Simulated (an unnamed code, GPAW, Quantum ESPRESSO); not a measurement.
# The valence band of KTaO3 as photoemission sees it, part 4 of 9

Aim: the valence spectrum of KTaO3 from He I to hard X-rays, and which orbitals make each feature.

unnamed code, Quantum ESPRESSO 7.5 and GPAW 26.7.0; DFT, PBE, plane-wave PAW, default files, scalar-relativistic (the session's first sound run).

So far. Step 3 (With spin–orbit coupling): At this level the gap is 2.08 eV on the path. The starting moments have collapsed: the run ends non-magnetic. Step 4 (The same cell in Quantum ESPRESSO): At this level the gap is 2.22 eV on the k-mesh of the self-consistent run, which can miss the band edges.

**5. Quantum ESPRESSO: denser mesh**

Level of this step: DFT, PBE, plane waves, ultrasoft GBRV pseudopotentials, scalar-relativistic (Quantum ESPRESSO).

The levels for the density of states are solved on the fixed potential, without another SCF cycle.

Input file nscf.in:

```
&control
  calculation = 'nscf'
  prefix = 'pes'
  outdir = './tmp'
  pseudo_dir = './pp'
  verbosity = 'high'
/
&system
  ibrav = 0
  nat = 5
  ntyp = 3
  ecutwfc = 40.0
  ecutrho = 200.0
  occupations = 'smearing'
  nbnd = 35
  smearing = 'fd'
  degauss = 0.00147
  nspin = 2
  starting_magnetization(1) = 0.046
/
&electrons
  conv_thr = 5e-09
  mixing_beta = 0.3
  electron_maxstep = 120
  diago_full_acc = .true.
/
ATOMIC_SPECIES
Ta 180.9479 ta_pbe_v1.uspp.F.UPF
K 39.0983 k_pbe_v1.4.uspp.F.UPF
O 15.9990 o_pbe_v1.2.uspp.F.UPF
CELL_PARAMETERS angstrom
 3.988300000 0.000000000 0.000000000
 0.000000000 3.988300000 0.000000000
 0.000000000 0.000000000 3.988300000
ATOMIC_POSITIONS crystal
Ta 0.000000000 0.000000000 0.000000000
K 0.500000000 0.500000000 0.500000000
O 0.000000000 0.000000000 0.500000000
O 0.000000000 0.500000000 0.000000000
O 0.500000000 0.000000000 0.000000000
K_POINTS automatic
10 10 10 0 0 0
```

Run with:

```console
$ OMP_NUM_THREADS=1 mpirun -n 4 pw.x -nk 4 -in nscf.in > nscf.out
```

The program printed:

```text
[banner, memory and clock lines left out]
Program PWSCF v.7.5 starts

          URL

     Atomic positions and unit cell read from directory:
     ./tmp/pes.save/

     Message from routine setup:
     using ibrav=0 with symmetry is DISCOURAGED, use correct ibrav instead

     G-vector sticks info

     bravais-lattice index     =            0
     lattice parameter (alat)  =       7.5368  a.u.
     unit-cell volume          =     428.1146 (a.u.)^3
     number of atoms/cell      =            5
     number of atomic types    =            3
     number of electrons       =        40.00
     number of Kohn-Sham states=           35
     kinetic-energy cutoff     =      40.0000  Ry
     charge density cutoff     =     200.0000  Ry
     Exchange-correlation= SLA  PW   PBE  PBE
                           (   1   4   3   4   0   0   0)

     celldm(1)=   7.536795  celldm(2)=   0.000000  celldm(3)=   0.000000
     celldm(4)=   0.000000  celldm(5)=   0.000000  celldm(6)=   0.000000

     crystal axes: (cart. coord. in units of alat)
               a(1) = (   1.000000   0.000000   0.000000 )
               a(2) = (   0.000000   1.000000   0.000000 )
               a(3) = (   0.000000   0.000000   1.000000 )

     reciprocal axes: (cart. coord. in units 2 pi/alat)
               b(1) = (  1.000000  0.000000  0.000000 )
               b(2) = (  0.000000  1.000000  0.000000 )
               b(3) = (  0.000000  0.000000  1.000000 )

     PseudoPot. # 1 for Ta read from file:
     ./pp/ta_pbe_v1.uspp.F.UPF
     Pseudo is Ultrasoft + core correction, Zval = 13.0
     Generated by new atomic code, or converted to UPF format
     Using radial grid of  921 points,  7 beta functions with:
                l(1) =   0
                l(2) =   0
                l(3) =   1
                l(4) =   1
                l(5) =   2
                l(6) =   2
                l(7) =   3
     Q(r) pseudized with  6 coefficients,  rinner =    1.300   1.300   1.300
                                                       1.300   1.300   1.300
                                                       1.300

     PseudoPot. # 2 for K  read from file:
     ./pp/k_pbe_v1.4.uspp.F.UPF
     Pseudo is Ultrasoft + core correction, Zval =  9.0
     Generated by new atomic code, or converted to UPF format
     Using radial grid of  841 points,  6 beta functions with:
                l(1) =   0
                l(2) =   0
                l(3) =   1
                l(4) =   1
                l(5) =   2
                l(6) =   2
     Q(r) pseudized with  6 coefficients,  rinner =    1.500   1.500   1.500
                                                       1.500   1.500

     PseudoPot. # 3 for O  read from file:
     ./pp/o_pbe_v1.2.uspp.F.UPF
     Pseudo is Ultrasoft + core correction, Zval =  6.0
     Generated by new atomic code, or converted to UPF format
     Using radial grid of  737 points,  5 beta functions with:
                l(1) =   0
                l(2) =   0
                l(3) =   1
                l(4) =   1
                l(5) =   2
     Q(r) pseudized with  8 coefficients,  rinner =    0.900   0.900   0.900
                                                       0.900   0.900

     atomic species   valence    mass     pseudopotential
     Ta               13.00   180.94790     Ta( 1.00)
     K                 9.00    39.09830     K ( 1.00)
     O                 6.00    15.99900     O ( 1.00)

     Starting magnetic structure
     atomic species   magnetization
     Ta              0.046
     K               0.000
     O               0.000

     48 Sym. Ops., with inversion, found

                                    s                        frac. trans.

      isym =  1     identity

 cryst.   s( 1) = (     1          0          0      )
                  (     0          1          0      )
                  (     0          0          1      )

 cart.    s( 1) = (  1.0000000  0.0000000  0.0000000 )
                  (  0.0000000  1.0000000  0.0000000 )
                  (  0.0000000  0.0000000  1.0000000 )

      isym =  2     180 deg rotation - cart. axis [0,0,1]

 cryst.   s( 2) = (    -1          0          0      )
                  (     0         -1          0      )
                  (     0          0          1      )

 cart.    s( 2) = ( -1.0000000  0.0000000  0.0000000 )
                  (  0.0000000 -1.0000000  0.0000000 )
                  (  0.0000000  0.0000000  1.0000000 )

      isym =  3     180 deg rotation - cart. axis [0,1,0]

 cryst.   s( 3) = (    -1          0          0      )
                  (     0          1          0      )
                  (     0          0         -1      )

 cart.    s( 3) = ( -1.0000000  0.0000000  0.0000000 )
                  (  0.0000000  1.0000000  0.0000000 )
                  (  0.0000000  0.0000000 -1.0000000 )

      isym =  4     180 deg rotation - cart. axis [1,0,0]

 cryst.   s( 4) = (     1          0          0      )
                  (     0         -1          0      )
                  (     0          0         -1      )

 cart.    s( 4) = (  1.0000000  0.0000000  0.0000000 )
                  (  0.0000000 -1.0000000  0.0000000 )
                  (  0.0000000  0.0000000 -1.0000000 )

      isym =  5     180 deg rotation - cart. axis [1,1,0]

 cryst.   s( 5) = (     0          1          0      )
[...]
cart.    s( 5) = (  0.0000000  1.0000000  0.0000000 )
[...]
isym =  6     180 deg rotation - cart. axis [1,-1,0]

 cryst.   s( 6) = (     0         -1          0      )
[...]
cart.    s( 6) = (  0.0000000 -1.0000000  0.0000000 )
[...]
isym =  7      90 deg rotation - cart. axis [0,0,-1]

 cryst.   s( 7) = (     0         -1          0      )
[...]
cart.    s( 7) = (  0.0000000  1.0000000  0.0000000 )
[...]
isym =  8      90 deg rotation - cart. axis [0,0,1]

 cryst.   s( 8) = (     0          1          0      )
[...]
cart.    s( 8) = (  0.0000000 -1.0000000  0.0000000 )
[...]
isym =  9     180 deg rotation - cart. axis [1,0,1]

 cryst.   s( 9) = (     0          0          1      )
[...]
cart.    s( 9) = (  0.0000000  0.0000000  1.0000000 )
[...]
isym = 10     180 deg rotation - cart. axis [-1,0,1]

 cryst.   s(10) = (     0          0         -1      )
[...]
cart.    s(10) = (  0.0000000  0.0000000 -1.0000000 )
[...]
isym = 11      90 deg rotation - cart. axis [0,1,0]

 cryst.   s(11) = (     0          0         -1      )
[...]
0.0000   0.0000   0.0000

          k = 0.0000 0.0000 0.1000 (  1831 PWs)   bands (ev):

   -58.7317 -25.2413 -25.2325 -25.2325 -18.4983  -8.6491  -7.9774  -7.9278
    -2.0389  -2.0389  -2.0287   6.1710   6.3951   6.3951   7.6058   7.6058
     7.7124   7.8868   8.1330   8.1330  11.0576  11.3628  11.3628  15.6452
    15.6601  16.0971  17.0402  17.0589  19.9574  20.0633  20.0633  22.8714
    25.2103  25.2208  25.2208

     occupation numbers
     1.0000   1.0000   1.0000   1.0000   1.0000   1.0000   1.0000   1.0000
     1.0000   1.0000   1.0000   1.0000   1.0000   1.0000   1.0000   1.0000
     1.0000   1.0000   1.0000   1.0000   0.0000   0.0000   0.0000   0.0000
     0.0000   0.0000   0.0000   0.0000   0.0000   0.0000   0.0000   0.0000
     0.0000   0.0000   0.0000

          k = 0.0000 0.0000 0.2000 (  1823 PWs)   bands (ev):

[...]
25.0985  25.3192  25.3192

     occupation numbers
[...]
0.0000   0.0000   0.0000

          k = 0.0000 0.0000 0.3000 (  1835 PWs)   bands (ev):

[...]
24.5104  25.5734  25.5734

     occupation numbers
[...]
0.0000   0.0000   0.0000

          k = 0.0000 0.0000 0.4000 (  1827 PWs)   bands (ev):

[...]
23.8578  26.0748  26.0748

     occupation numbers
[...]
0.0000   0.0000   0.0000

          k = 0.0000 0.0000-0.5000 (  1840 PWs)   bands (ev):

[...]
23.6681  26.7015  26.7015

     occupation numbers
[...]
0.0000   0.0000   0.0000

          k = 0.0000 0.1000 0.1000 (  1841 PWs)   bands (ev):

[...]
24.9064  25.2039  25.5266

     occupation numbers
[...]
0.0000   0.0000   0.0000

          k = 0.0000 0.1000 0.2000 (  1830 PWs)   bands (ev):

[...]
24.6631  25.2103  25.6470

     occupation numbers
[...]
k = 0.0000 0.1000 0.3000 (  1839 PWs)   bands (ev):

[...]
occupation numbers
[...]
k = 0.0000 0.1000 0.4000 (  1833 PWs)   bands (ev):

[...]
occupation numbers
[...]
k = 0.0000 0.1000-0.5000 (  1838 PWs)   bands (ev):

[...]
occupation numbers
[...]
k = 0.0000 0.2000 0.2000 (  1845 PWs)   bands (ev):

[...]
occupation numbers
[...]
k = 0.0000 0.2000 0.3000 (  1842 PWs)   bands (ev):

[...]
occupation numbers
[...]
k = 0.0000 0.2000 0.4000 (  1829 PWs)   bands (ev):

[...]
occupation numbers
[...]
k = 0.0000 0.2000-0.5000 (  1832 PWs)   bands (ev):

[...]
occupation numbers
[...]
k = 0.0000 0.3000 0.3000 (  1835 PWs)   bands (ev):

[...]
occupation numbers
[...]
k = 0.0000 0.3000 0.4000 (  1831 PWs)   bands (ev):

[...]
k = 0.0000 0.3000-0.5000 (  1832 PWs)   bands (ev):

[...]
k = 0.0000 0.4000 0.4000 (  1834 PWs)   bands (ev):

[...]
k = 0.0000 0.4000-0.5000 (  1824 PWs)   bands (ev):

[...]
k = 0.0000-0.5000-0.5000 (  1852 PWs)   bands (ev):

[...]
k = 0.1000 0.1000 0.1000 (  1830 PWs)   bands (ev):

[...]
k = 0.1000 0.1000-0.5000 (  1838 PWs)   bands (ev):

[...]
k = 0.1000 0.2000-0.5000 (  1834 PWs)   bands (ev):

[...]
k = 0.1000 0.3000-0.5000 (  1836 PWs)   bands (ev):

[...]
k = 0.1000 0.4000-0.5000 (  1816 PWs)   bands (ev):

[...]
k = 0.1000-0.5000-0.5000 (  1812 PWs)   bands (ev):

[...]
k = 0.2000 0.2000-0.5000 (  1832 PWs)   bands (ev):

[...]
k = 0.2000 0.3000-0.5000 (  1824 PWs)   bands (ev):

[...]
k = 0.2000 0.4000-0.5000 (  1816 PWs)   bands (ev):

[...]
k = 0.2000-0.5000-0.5000 (  1816 PWs)   bands (ev):

[...]
k = 0.3000 0.3000-0.5000 (  1818 PWs)   bands (ev):

[...]
k = 0.3000 0.4000-0.5000 (  1826 PWs)   bands (ev):

[...]
k = 0.3000-0.5000-0.5000 (  1820 PWs)   bands (ev):

[...]
k = 0.4000 0.4000-0.5000 (  1832 PWs)   bands (ev):

[...]
k = 0.4000-0.5000-0.5000 (  1836 PWs)   bands (ev):

[...]
k =-0.5000-0.5000-0.5000 (  1856 PWs)   bands (ev):

[...]
------ SPIN DOWN ----------

[...]
k = 0.0000 0.0000-0.5000 (  1840 PWs)   bands (ev):

[...]
k = 0.0000-0.5000-0.5000 (  1852 PWs)   bands (ev):

[...]
k = 0.1000 0.2000-0.5000 (  1834 PWs)   bands (ev):

[...]
k = 0.1000 0.3000-0.5000 (  1836 PWs)   bands (ev):

[...]
k = 0.1000 0.4000-0.5000 (  1816 PWs)   bands (ev):

[...]
k = 0.1000-0.5000-0.5000 (  1812 PWs)   bands (ev):

[...]
k = 0.2000 0.2000 0.4000 (  1821 PWs)   bands (ev):

[...]
k = 0.2000 0.2000-0.5000 (  1832 PWs)   bands (ev):

[...]
k = 0.2000 0.3000 0.3000 (  1831 PWs)   bands (ev):

[...]
k = 0.2000 0.3000 0.4000 (  1823 PWs)   bands (ev):

[...]
k = 0.2000 0.3000-0.5000 (  1824 PWs)   bands (ev):

[...]
k = 0.2000 0.4000 0.4000 (  1816 PWs)   bands (ev):

[...]
k = 0.2000 0.4000-0.5000 (  1816 PWs)   bands (ev):

[...]
k = 0.2000-0.5000-0.5000 (  1816 PWs)   bands (ev):

[...]
occupation numbers
[...]
k = 0.3000 0.3000 0.3000 (  1833 PWs)   bands (ev):

[...]
occupation numbers
[...]
k = 0.3000 0.3000 0.4000 (  1823 PWs)   bands (ev):

[...]
occupation numbers
[...]
k = 0.3000 0.3000-0.5000 (  1818 PWs)   bands (ev):

[...]
occupation numbers
[...]
0.0000   0.0000   0.0000

          k = 0.3000 0.4000 0.4000 (  1816 PWs)   bands (ev):

[...]
23.1845  24.1405  24.2489

     occupation numbers
[...]
0.0000   0.0000   0.0000

          k = 0.3000 0.4000-0.5000 (  1826 PWs)   bands (ev):

[...]
22.8296  24.1638  24.2774

     occupation numbers
[...]
0.0000   0.0000   0.0000

          k = 0.3000-0.5000-0.5000 (  1820 PWs)   bands (ev):

[...]
22.7539  24.1207  24.2607

     occupation numbers
[...]
0.0000   0.0000   0.0000   0.0000   0.0000   0.0000   0.0000   0.0000
     0.0000   0.0000   0.0000

          k = 0.4000 0.4000 0.4000 (  1832 PWs)   bands (ev):

   -58.7313 -25.3041 -25.3041 -25.3039 -18.4481  -7.2622  -7.1509  -7.1509
    -2.2500  -2.2500  -2.1726   3.6575   3.7416   3.7416   4.9040   5.0549
     5.0549   8.6139   8.6139   8.7091  14.8588  14.9471  14.9471  18.1638
    18.1638  18.1696  20.1264  20.5798  20.5798  21.0158  21.0158  22.7637
    23.6271  23.6271  24.2294

     occupation numbers
     1.0000   1.0000   1.0000   1.0000   1.0000   1.0000   1.0000   1.0000
     1.0000   1.0000   1.0000   1.0000   1.0000   1.0000   1.0000   1.0000
     1.0000   1.0000   1.0000   1.0000   0.0000   0.0000   0.0000   0.0000
     0.0000   0.0000   0.0000   0.0000   0.0000   0.0000   0.00
```

Numbers from this step:

```yaml
fermi_energy: 9.467 eV
```

(Part 4 of 9 ends here.)

[Logs are printed without paths, hosts, clocks, repeated set-up lines and the standing remarks that a program may print on its own settings, such as how far it seeks lower states.]

[Hosts, paths, dates, database ids (printed as entryN), source tags and the programs' standing remarks are cut or masked in the printed files.]

[Maps of the electrostatic potential energy from the unnamed code leave out the sawtooth potential of an applied field or a dipole correction, so their vacuum need not be flat; work functions include it.]

[Peak lists hold at most the 14 tallest peaks of each spectrum; further lines can be left out.]
